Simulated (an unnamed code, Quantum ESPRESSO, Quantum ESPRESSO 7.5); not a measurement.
# STM maps of silicene, 3×3 cell, one Si replaced by B

Aim: filled- and empty-state images of silicene, 3×3 cell, one Si replaced by B in the Tersoff-Hamann picture.

Main program and level: Quantum ESPRESSO 7.5; plane-wave DFT, PBEsol, GBRV ultrasoft pseudopotentials (geometry and cross-check by the unnamed code with PAW datasets; geometry under PBE).

## 1. The structure

The cell holds 18 atoms: 17 Si and 1 B. Cell: a = 11.610 Å, b = 11.610 Å, c = 15.450 Å, α = 90.0°, β = 90.0°, γ = 120.0°. It derives from Si. Vacuum lies along c.

This sheet is a model structure: its symmetry is held, and its stability is not tested here.

## 2. Geometry from the unnamed code

The geometry comes first, from a plane-wave PAW code, so that the later runs on this slab share one structure.

Input file input.yaml:

```yaml
crystal:
  lattice:
    - [11.61, 0.0, 0.0]
    - [-5.805, 10.0545549379, 0.0]
    - [0.0, 0.0, 15.45]
  atoms:
    - { symbol: Si, position: [0.2222222222, 0.1111111111, 0.4854368932] }
    - { symbol: Si, position: [0.2222222222, 0.4444444444, 0.4854368932] }
    - { symbol: Si, position: [0.2222222222, 0.7777777778, 0.4854368932] }
    - { symbol: Si, position: [0.5555555556, 0.1111111111, 0.4854368932] }
    - { symbol: Si, position: [0.5555555556, 0.4444444444, 0.4854368932] }
    - { symbol: Si, position: [0.5555555556, 0.7777777778, 0.4854368932] }
    - { symbol: Si, position: [0.8888888889, 0.1111111111, 0.4854368932] }
    - { symbol: Si, position: [0.8888888889, 0.4444444444, 0.4854368932] }
    - { symbol: Si, position: [0.8888888889, 0.7777777778, 0.4854368932] }
    - { symbol: B, position: [0.1111111111, 0.2222222222, 0.5145631068], spin: 1.0 }
    - { symbol: Si, position: [0.1111111111, 0.5555555556, 0.5145631068] }
    - { symbol: Si, position: [0.1111111111, 0.8888888889, 0.5145631068] }
    - { symbol: Si, position: [0.4444444444, 0.2222222222, 0.5145631068] }
    - { symbol: Si, position: [0.4444444444, 0.5555555556, 0.5145631068] }
    - { symbol: Si, position: [0.4444444444, 0.8888888889, 0.5145631068] }
    - { symbol: Si, position: [0.7777777778, 0.2222222222, 0.5145631068] }
    - { symbol: Si, position: [0.7777777778, 0.5555555556, 0.5145631068] }
    - { symbol: Si, position: [0.7777777778, 0.8888888889, 0.5145631068] }
magnetization:
  spin_polarized: true
kpoints:
  mp_grid: { grid: [3, 3, 1] }
hamiltonian:
  xc: pbe
scf:
  occupations: { method: fermi_dirac, width: 0.05 }
  convergence: { dr2_threshold: 1.0e-08 }
relax:
  f_tol: 0.02
output:
  write_potential: true
  write_density: true
  volumetric_format: npy
```

Run with:

```console
> dft run input.yaml --threads 4 --pin off --max-ram 8192MiB --backend cpu --events-out ev --progress --plain --runs-dir out
```

Numbers of over 12 decimals in the logs are rounded to 6 here.

What it wrote:

```text
Engine: dft, aarch64-unknown-linux-gnu
Pseudopotentials: kind: paw
Pseudopotential: Si, paw, valence charge 4, recommended cutoff 420 eV (normal), Si.paw
Pseudopotential: B, paw, valence charge 3, recommended cutoff 420 eV (normal), B.paw
Functional definition: PBE
  parameter kappa = 0.804
  parameter beta = 0.066725
  exchange = pbe_x(kappa = kappa, mu = beta*pi^2/3)
  correlation = pbe_c(beta = beta)
Crystal: 18 atoms, lattice volume = 1803.531 Å³
Basis set: ecut = 420 eV, 35325 PW (Γ), exchange–correlation on 160×160×216 points (8 copies of the dense FFT grid, shifted against one another)
Bands: 54, of which v1, the nominal top of the filled ones, is band 36 counted from 1 (35 counted from 0)
Symmetry: 6 space group operations
Space group: P3m1 (ITA 156), of the structure as read, at distance tolerance 1.2e-4 Å
Magnetic group: BNS 156.49 (UNI 1279), of the structure as read, at distance tolerance 1.2e-4 Å
k-points: 3 of 9 (time reversal used)
Non-local potential: Si, projectors of the file, l = 0: 2, l = 1: 2, l = 2: 2
Non-local potential: B, projectors of the file, l = 0: 2, l = 1: 2, l = 2: 1
PAW form: soft (Blöchl's): semilocal exchange-correlation on the pseudo side does not see the compensation charge
PAW one-centre angular grid: Si, 110 points (default); XC on 64 Gauss nodes
PAW one-centre angular grid: B, 110 points (default); XC on 64 Gauss nodes
Initial density: superposition of atomic densities (neutral atoms: chi_scale 0, normalization atom)
Starting moments: Σ|m| = 1 μB on 1 of 18 sites
Initial wavefunctions: pseudopotential atomic-orbital guess
Functional: x = pbe(κ = 0.804, μ = 0.219515), c = pbe(β = 0.066725)
SCF iter   1: F=—  HF=-10953.975545 eV  |F-HF|=—  |Δ(HF+E_count)|=         —  Δρ=1.09e-2 (↑9.98e-3 ↓1.09e-2)  dr2=9.26e0  dr2_m=5.54e-2  M=0.476 μB ∫|m|=0.721 μB  β_m=0.30  ethr=3.10e-3  ⟨swp⟩=8.0  Hψ=1817  notcnv=0  defer=2
preconditioner: auto → LDOS  [metal: Δε(μ)=0.070 eV  Ē_g=7.131 eV  σ=0.050 eV  W_gap=0.34  n_scr=108 (ndim 8)  ℏωp=7.4 eV  f_vac=0.624  D(μ)=5.11/eV (n_scr^D=8)]
spin=Collinear: LDOS preconditioning applied to the charge; magnetization (m = ρ↑ − ρ↓) channel mixes plain (no charge-response kernel on spin).
SCF iter   2: F=—  HF=-10952.310384 eV  |F-HF|=—  |Δ(HF+E_count)|=    1.67e0  Δρ=7.18e-3 (↑6.55e-3 ↓7.18e-3)  dr2=3.78e0  dr2_m=3.67e-2  M=0.454 μB ∫|m|=0.645 μB  β_m=0.30  ethr=3.10e-3  ⟨swp⟩=3.0  Hψ=638  notcnv=0  defer=44
SCF iter   3: F=—  HF=-10951.223267 eV  |F-HF|=—  |Δ(HF+E_count)|=    1.09e0  Δρ=1.84e-3 (↑1.84e-3 ↓1.60e-3)  dr2=9.08e-2  dr2_m=2.56e-2  M=0.417 μB ∫|m|=0.567 μB  β_m=0.30  ethr=3.10e-3  ⟨swp⟩=3.2  Hψ=713  notcnv=0  defer=50
SCF iter   4: F=—  HF=-10951.264220 eV  |F-HF|=—  |Δ(HF+E_count)|=   4.10e-2  Δρ=1.13e-3 (↑1.04e-3 ↓1.13e-3)  dr2=2.00e-2  dr2_m=1.55e-2  M=0.402 μB ∫|m|=0.532 μB  β_m=0.30  ethr=1.28e-4  ⟨swp⟩=3.0  Hψ=597  notcnv=0  defer=56
SCF iter   5: F=—  HF=-10951.284991 eV  |F-HF|=—  |Δ(HF+E_count)|=   2.08e-2  Δρ=8.69e-4 (↑7.16e-4 ↓8.69e-4)  dr2=5.47e-3  dr2_m=9.76e-3  M=0.388 μB ∫|m|=0.503 μB  β_m=0.30  ethr=2.82e-5  ⟨swp⟩=2.0  Hψ=382  notcnv=0  defer=56
SCF iter   6: F=—  HF=-10951.294439 eV  |F-HF|=—  |Δ(HF+E_count)|=   9.45e-3  Δρ=6.41e-4 (↑6.24e-4 ↓6.41e-4)  dr2=8.92e-4  dr2_m=6.44e-3  M=0.374 μB ∫|m|=0.477 μB  β_m=0.30  ethr=7.71e-6  ⟨swp⟩=2.3  Hψ=432  notcnv=0  defer=56
SCF iter   7: F=—  HF=-10951.299795 eV  |F-HF|=—  |Δ(HF+E_count)|=   5.36e-3  Δρ=5.25e-4 (↑4.92e-4 ↓5.25e-4)  dr2=2.91e-4  dr2_m=4.24e-3  M=0.361 μB ∫|m|=0.454 μB  β_m=0.30  ethr=1.26e-6  ⟨swp⟩=2.0  Hψ=461  notcnv=0  defer=56
SCF iter   8: F=—  HF=-10951.303255 eV  |F-HF|=—  |Δ(HF+E_count)|=   3.46e-3  Δρ=4.21e-4 (↑4.10e-4 ↓4.21e-4)  dr2=6.88e-5  dr2_m=2.85e-3  M=0.349 μB ∫|m|=0.434 μB  β_m=0.30  ethr=4.10e-7  ⟨swp⟩=2.3  Hψ=491  notcnv=0  defer=56
Mixer restart at iter 8: flushing history
spin-set hold released at iteration 8 (site moments contracting): the magnetisation degrees of freedom join the quasi-Newton model from the next iteration; the mixer history was flushed
SCF iter   9: F=—  HF=-10951.305606 eV  |F-HF|=—  |Δ(HF+E_count)|=   2.35e-3  Δρ=3.46e-4 (↑3.37e-4 ↓3.46e-4)  dr2=4.22e-5  dr2_m=1.93e-3  M=0.338 μB ∫|m|=0.417 μB  β_m=0.48  ethr=9.69e-8  ⟨swp⟩=3.0  Hψ=622  notcnv=0  defer=56
SCF iter  10: F=—  HF=-10951.310503 eV  |F-HF|=—  |Δ(HF+E_count)|=   4.90e-3  Δρ=1.21e-4 (↑1.21e-4 ↓1.21e-4)  dr2=1.13e-5  dr2_m=2.43e-4  M=0.286 μB ∫|m|=0.346 μB  β_m=0.82  ethr=5.94e-8  ⟨swp⟩=4.0  Hψ=812  notcnv=0  defer=56
SCF iter  11: F=—  HF=-10951.311700 eV  |F-HF|=—  |Δ(HF+E_count)|=   1.20e-3  Δρ=4.73e-5 (↑4.73e-5 ↓4.64e-5)  dr2=6.87e-6  dr2_m=3.57e-5  M=0.222 μB ∫|m|=0.276 μB  β_m=0.91  ethr=1.60e-8  ⟨swp⟩=4.0  Hψ=828  notcnv=0  defer=56
SCF iter  12: F=—  HF=-10951.312094 eV  |F-HF|=—  |Δ(HF+E_count)|=   3.94e-4  Δρ=3.49e-5 (↑3.36e-5 ↓3.49e-5)  dr2=1.77e-5  dr2_m=1.86e-5  M=0.180 μB ∫|m|=0.228 μB  β_m=0.96  ethr=9.67e-9  ⟨swp⟩=3.5  Hψ=741  notcnv=0  defer=56
SCF iter  13: F=—  HF=-10951.312323 eV  |F-HF|=—  |Δ(HF+E_count)|=   2.29e-4  Δρ=2.46e-5 (↑2.46e-5 ↓2.42e-5)  dr2=6.26e-6  dr2_m=9.51e-6  M=0.126 μB ∫|m|=0.167 μB  β_m=0.98  ethr=9.67e-9  ⟨swp⟩=4.0  Hψ=740  notcnv=0  defer=56
SCF iter  14: F=—  HF=-10951.312479 eV  |F-HF|=—  |Δ(HF+E_count)|=   1.57e-4  Δρ=1.40e-5 (↑1.35e-5 ↓1.40e-5)  dr2=1.65e-6  dr2_m=2.98e-6  M=0.065 μB ∫|m|=0.090 μB  β_m=0.99  ethr=8.82e-9  ⟨swp⟩=4.0  Hψ=700  notcnv=0  defer=56
SCF iter  15: F=—  HF=-10951.312530 eV  |F-HF|=—  |Δ(HF+E_count)|=   5.08e-5  Δρ=8.19e-6 (↑8.19e-6 ↓6.11e-6)  dr2=2.85e-6  dr2_m=6.94e-7  M=0.027 μB ∫|m|=0.038 μB  β_m=0.96  ethr=2.33e-9  ⟨swp⟩=4.2  Hψ=790  notcnv=0  defer=56
SCF iter  16: F=—  HF=-10951.312542 eV  |F-HF|=—  |Δ(HF+E_count)|=   1.15e-5  Δρ=1.92e-6 (↑1.92e-6 ↓1.69e-6)  dr2=4.11e-7  dr2_m=2.92e-8  M=0.002 μB ∫|m|=0.003 μB  β_m=0.87  ethr=2.33e-9  ⟨swp⟩=3.5  Hψ=695  notcnv=0  defer=56
SCF iter  17: F=—  HF=-10951.312542 eV  |F-HF|=—  |Δ(HF+E_count)|=   3.08e-7  Δρ=8.62e-7 (↑7.30e-7 ↓8.62e-7)  dr2=4.08e-8  dr2_m=8.45e-9  M=-0.000 μB ∫|m|=0.001 μB  β_m=0.87  ethr=5.78e-10  ⟨swp⟩=2.0  Hψ=480  notcnv=0  defer=56
SCF iter  18: F=—  HF=-10951.312542 eV  |F-HF|=—  |Δ(HF+E_count)|=   4.67e-8  Δρ=3.35e-7 (↑3.17e-7 ↓3.35e-7)  dr2=2.71e-9  dr2_m=1.55e-9  M=0.000 μB ∫|m|=0.000 μB  β_m=0.93  ethr=1.41e-11  ⟨swp⟩=7.0  Hψ=2018  notcnv=0
SCF iter  19: F=—  HF=-10951.312542 eV  |F-HF|=—  |Δ(HF+E_count)|=   8.89e-9  Δρ=1.52e-7 (↑1.50e-7 ↓1.52e-7)  dr2=1.18e-9  dr2_m=2.93e-10  M=0.000 μB ∫|m|=0.000 μB  β_m=0.91  ethr=3.81e-12  ⟨swp⟩=8.0  Hψ=1728  notcnv=0
[...]
SCF iter   5: F=—  HF=-10952.755592 eV  |F-HF|=—  |Δ(HF+E_count)|=   1.66e-7  Δρ=5.91e-6 (↑5.91e-6 ↓4.62e-6)  dr2=4.58e-6  dr2_m=1.99e-7  M=-0.000 μB ∫|m|=0.001 μB  β_m=0.51  ethr=3.63e-8  ⟨swp⟩=2.2  Hψ=391  notcnv=0  defer=54
SCF iter   6: F=—  HF=-10952.755749 eV  |F-HF|=—  |Δ(HF+E_count)|=   1.57e-4  Δρ=2.86e-6 (↑2.86e-6 ↓2.44e-6)  dr2=5.38e-7  dr2_m=6.37e-8  M=-0.000 μB ∫|m|=0.000 μB  β_m=0.54  ethr=6.46e-9  ⟨swp⟩=2.0  Hψ=404  notcnv=0  defer=54
SCF iter   7: F=—  HF=-10952.755750 eV  |F-HF|=—  |Δ(HF+E_count)|=   2.19e-7  Δρ=1.49e-6 (↑1.49e-6 ↓1.48e-6)  dr2=1.87e-7  dr2_m=2.04e-8  M=-0.000 μB ∫|m|=0.000 μB  β_m=0.55  ethr=7.57e-10  ⟨swp⟩=2.0  Hψ=453  notcnv=0  defer=54
SCF iter   8: F=—  HF=-10952.755750 eV  |F-HF|=—  |Δ(HF+E_count)|=   6.80e-8  Δρ=7.10e-7 (↑7.10e-7 ↓7.06e-7)  dr2=4.00e-8  dr2_m=5.19e-9  M=-0.000 μB ∫|m|=0.000 μB  β_m=0.53  ethr=2.63e-10  ⟨swp⟩=2.0  Hψ=432  notcnv=0  defer=54
iter 9 did not close the SCF: its close was put off for a magnetic moment that had not settled (scf_convergence_deferred on its scf_iter line)
SCF iter   9: F=-10952.755750 eV  HF=-10952.755750 eV  |F-HF|=3.30e-9  |Δ(HF+E_count)|=   1.51e-8  Δρ=3.07e-7 (↑2.83e-7 ↓3.07e-7)  dr2=1.58e-9  dr2_m=1.17e-9  M=-0.000 μB ∫|m|=0.000 μB  β_m=0.59  ethr=1.41e-11  ⟨swp⟩=8.8  Hψ=1836  notcnv=0
iter 10 did not close the SCF: its close was put off for a magnetic moment that had not settled (scf_convergence_deferred on its scf_iter line)
SCF iter  10: F=-10952.755750 eV  HF=-10952.755750 eV  |F-HF|=4.64e-10  |Δ(HF+E_count)|=   4.36e-9  Δρ=1.13e-7 (↑1.08e-7 ↓1.13e-7)  dr2=1.16e-10  dr2_m=1.79e-10  M=-0.000 μB ∫|m|=0.000 μB  β_m=0.71  ethr=2.22e-12  ⟨swp⟩=6.0  Hψ=1744  notcnv=0
SCF iter  11: F=-10952.755750 eV  HF=-10952.755750 eV  |F-HF|=4.00e-11  |Δ(HF+E_count)|=  6.60e-10  Δρ=3.50e-8 (↑3.50e-8 ↓3.30e-8)  dr2=1.57e-11  dr2_m=1.70e-11  M=-0.000 μB ∫|m|=0.000 μB  ethr=1.00e-12  ⟨swp⟩=5.2  Hψ=1628  notcnv=0
the starting moments were not kept: the SCF closed with an absolute magnetisation of 1.7e-5 μB, where they sum to 1 μB in size (1 site). That is at most 0.1 of that sum. Measured as dr2_m measures the in/out step, that magnetisation stands 6.9e-12 eV from none, at or under the dr2_threshold of 1.0e-8 eV: it is no larger than a step whose dr2_m would equal this threshold.
SCF 5 converged in 11 iterations: F = -10952.755750 eV  dr2 = 1.57e-11
  greatest PAW one-centre occupation: 0.646 electrons in one spin orbital (limit 2), on the Si atom at site 14 (counted from 0), in its partial waves of l = 0
relax step   5: F+E_penalty+E_count = -10952.75574967 eV  Δ(F+E_penalty+E_count) = -8.702e-3 eV  max|allowed force component| = 1.235e-2 eV/Å  Δτ_max = 0.0253 Å  (11 SCF iters, accepted)
NSCF: frozen V_eff on 3 k-points
the band table was solved once a step of the walk had ended and its energy, with any forces and stress, was formed, with the checks that follow a solve (2352 applications of the Hamiltonian). They found nothing against the state; the energy, forces and stress were not computed again (output.eigenvalues in the input reference)
SCF converged after 11 iterations
Magnetization: -0.0000 μB (35.5000 up, 35.5000 down)
Absolute magnetization: 0.0000 μB (∫|ρ↑−ρ↓|, with the PAW one-centre terms)
Spin contamination: 0.0000 ħ² per cell (⟨S²⟩ above its minimum at these occupations)
Per-site moments (μB) at R_I (Å): [(-1.8580556298563715e-8, 0.816714), (-1.858055629875108e-8, 0.816714), (-5.3150478961264396e-8, 0.936616), (-5.315047895978057e-8, 0.936616), (-1.1143655731799793e-7, 0.936144), (-5.315047895518836e-8, 0.936616), (-1.858055629352693e-8, 0.816714), (-1.1143655732375497e-7, 0.936144), (-1.1143655732457728e-7, 0.936144), (-7.415823350335375e-7, 0.816714), (-1.7355814499912077e-7, 0.936144), (-1.7355814499818216e-7, 0.936144), (-1.7355814497610292e-7, 0.936144), (-1.735581449960109e-7, 0.936144), (-2.76438120105388e-7, 0.936616), (-1.7355814498283625e-7, 0.936144), (-7.610554514402847e-8, 0.936587), (-1.7355814499843312e-7, 0.936144)]
Free energy (F): -10952.755750 eV
Harris-Foulkes:  -10952.755750 eV  (|F-HF|=4.00e-11)
Internal energy: -10952.683857 eV  (E = F + TS)
E sigma→0 (E₀):  -10952.719803 eV
Entropy (-TS):   -0.071893 eV (-3.994 meV/atom)
Fermi energy:    -2.963129 eV
--- Per-component energies (eV) ---
  E_band       = -528.494166
  E_kinetic    = 701.353215
  E_local      = -7898.060615  (includes V_loc(G=0)·N_el)
  E_nonlocal   = 453.230700
  E_hartree    = 3531.286081
  E_xc         = -950.030731
  E_vxc        = -804.685372  (∫ρ·V_xc dr)
  E_paw        = -8793.939198  (= ΣΔE_a)
  E_vpaw       = -42.904325  (= ΣTr[D̂ρ^β])
  E_aug_tail   = 0.000103  (compensation charges beyond the density's cutoff)
  E_ewald      = 2003.476587
  E_smearing   = -0.071893  (= −TS)
  E_closure    = -0.000000  (closes the sum)
  Σ components = -10952.755750   (vs F -10952.755750, Δ=0.00e0)
--- Forces (eV/Å), atoms counted from 1 ---
  atom   1  Si     0.00476568    -0.00275147    -0.00091385
  atom   2  Si     0.00000000     0.00550293    -0.00091385
  atom   3  Si    -0.01069747    -0.00617619     0.00654881
  atom   4  Si     0.00000000     0.01235238     0.00654881
  atom   5  Si     0.00165019     0.00095274     0.00479454
  atom   6  Si     0.01069747    -0.00617619     0.00654881
  atom   7  Si    -0.00476568    -0.00275147    -0.00091385
  atom   8  Si    -0.00165019     0.00095274     0.00479454
  atom   9  Si     0.00000000    -0.00190547     0.00479454
  atom  10  B     -0.00000000    -0.00000000    -0.00183381
  atom  11  Si     0.00492793     0.00408124    -0.00420777
  atom  12  Si     0.00599843     0.00222709    -0.00420777
  atom  13  Si     0.00107050    -0.00630833    -0.00420777
  atom  14  Si    -0.00492793     0.00408124    -0.00420777
  atom  15  Si    -0.00000000    -0.00000000    -0.00081639
  atom  16  Si    -0.00107050    -0.00630833    -0.00420777
  atom  17  Si    -0.00000000    -0.00000000    -0.00339056
  atom  18  Si    -0.00599843     0.00222709    -0.00420777
  max |Σ_I F_I| component: 1.14e-6 eV/Å
--- Band table (eV; the first three rows and the last of 6) ---
  k-point 0 ↑: bands = [... 32 lower, -3.7987, -3.7987, -2.3341, -2.2983, -2.2717, -2.2717, -1.2868, -1.2868, ... 14 higher]
  k-point 1 ↑: bands = [... 32 lower, -3.6902, -3.4583, -3.0512, -3.0186, -1.6101, -1.5950, -1.5196, -1.3145, ... 14 higher]
  k-point 2 ↑: bands = [... 32 lower, -3.7465, -3.1905, -3.1842, -3.1171, -1.7575, -1.6268, -1.6018, -0.8248, ... 14 higher]
  k-point 2 ↓: bands = [... 32 lower, -3.7465, -3.1905, -3.1842, -3.1172, -1.7575, -1.6268, -1.6018, -0.8248, ... 14 higher]
--- Relaxed structure (5 steps of the walk, 5 accepted, 0 SCFs on fresh bases) ---
  F+E_penalty+E_count = -10952.75574967 eV   max|allowed force component| = 1.235e-2 eV/Å
  atoms:
    - { symbol: Si, position: [0.209507, 0.123826, 0.496028] }
    - { symbol: Si, position: [0.209507, 0.419014, 0.496028] }
    - { symbol: Si, position: [0.221384, 0.777359, 0.490139] }
    - { symbol: Si, position: [0.555975, 0.111949, 0.490139] }
    - { symbol: Si, position: [0.554260, 0.443797, 0.489005] }
    - { symbol: Si, position: [0.555975, 0.777359, 0.490139] }
    - { symbol: Si, position: [0.914319, 0.123826, 0.496028] }
    - { symbol: Si, position: [0.889537, 0.443797, 0.489005] }
    - { symbol: Si, position: [0.889537, 0.779073, 0.489005] }
    - { symbol: B, position: [0.111111, 0.222222, 0.500599] }
    - { symbol: Si, position: [0.113177, 0.550460, 0.508480] }
    - { symbol: Si, position: [0.113177, 0.896050, 0.508480] }
    - { symbol: Si, position: [0.437283, 0.220156, 0.508480] }
    - { symbol: Si, position: [0.437283, 0.550460, 0.508480] }
    - { symbol: Si, position: [0.444444, 0.888889, 0.513070] }
    - { symbol: Si, position: [0.782873, 0.220156, 0.508480] }
    - { symbol: Si, position: [0.777778, 0.555556, 0.509934] }
    - { symbol: Si, position: [0.782873, 0.896050, 0.508480] }
```

Elapsed: 2 min, on 4 threads of Arm Neoverse V2, shared host; peak memory 2.5 GiB.

Step by step:

```csv
step,energy less that of the first step (eV),largest force component (eV/Å)
1,0.0000,2.3389
2,-1.1803,1.0753
3,-1.3977,0.4625
4,-1.4345,0.0655
5,-1.4432,0.0124
```

Forces are held to the 6 operations that the run works with; a distortion that breaks them can't arise in this run.

The atoms that moved most (Å):

```csv
atom,dx,dy,dz,length
Si1,-0.221,0.128,0.164,0.304
Si2,0.000,-0.256,0.164,0.304
Si7,0.221,0.128,0.164,0.304
B10,0.000,0.000,-0.216,0.216
Si12,-0.018,0.072,-0.094,0.120
Si18,0.018,0.072,-0.094,0.120
Si14,-0.054,-0.051,-0.094,0.120
Si11,0.054,-0.051,-0.094,0.120
```

The relaxation lowers the energy by 80 meV an atom.

Numbers from this step:

```
free energy             : -10952.7557 eV
energy at zero smearing : -10952.7198 eV
smearing term TS        : 0.07189 eV
Fermi energy            : -2.963 eV
symmetry operations     : 6
```

(Continued in part 2 of 6.)

[Logs are printed without paths, hosts, clocks, repeated set-up lines and the standing remarks that a program may print on its own settings, such as how far it seeks lower states.]

[Hosts, paths, dates, database ids (printed as entryN), source tags and the programs' standing remarks are cut or masked in the printed files.]

[Maps of the electrostatic potential energy from the unnamed code leave out the sawtooth potential of an applied field or a dipole correction, so their vacuum need not be flat; planar profiles and work functions include it.]
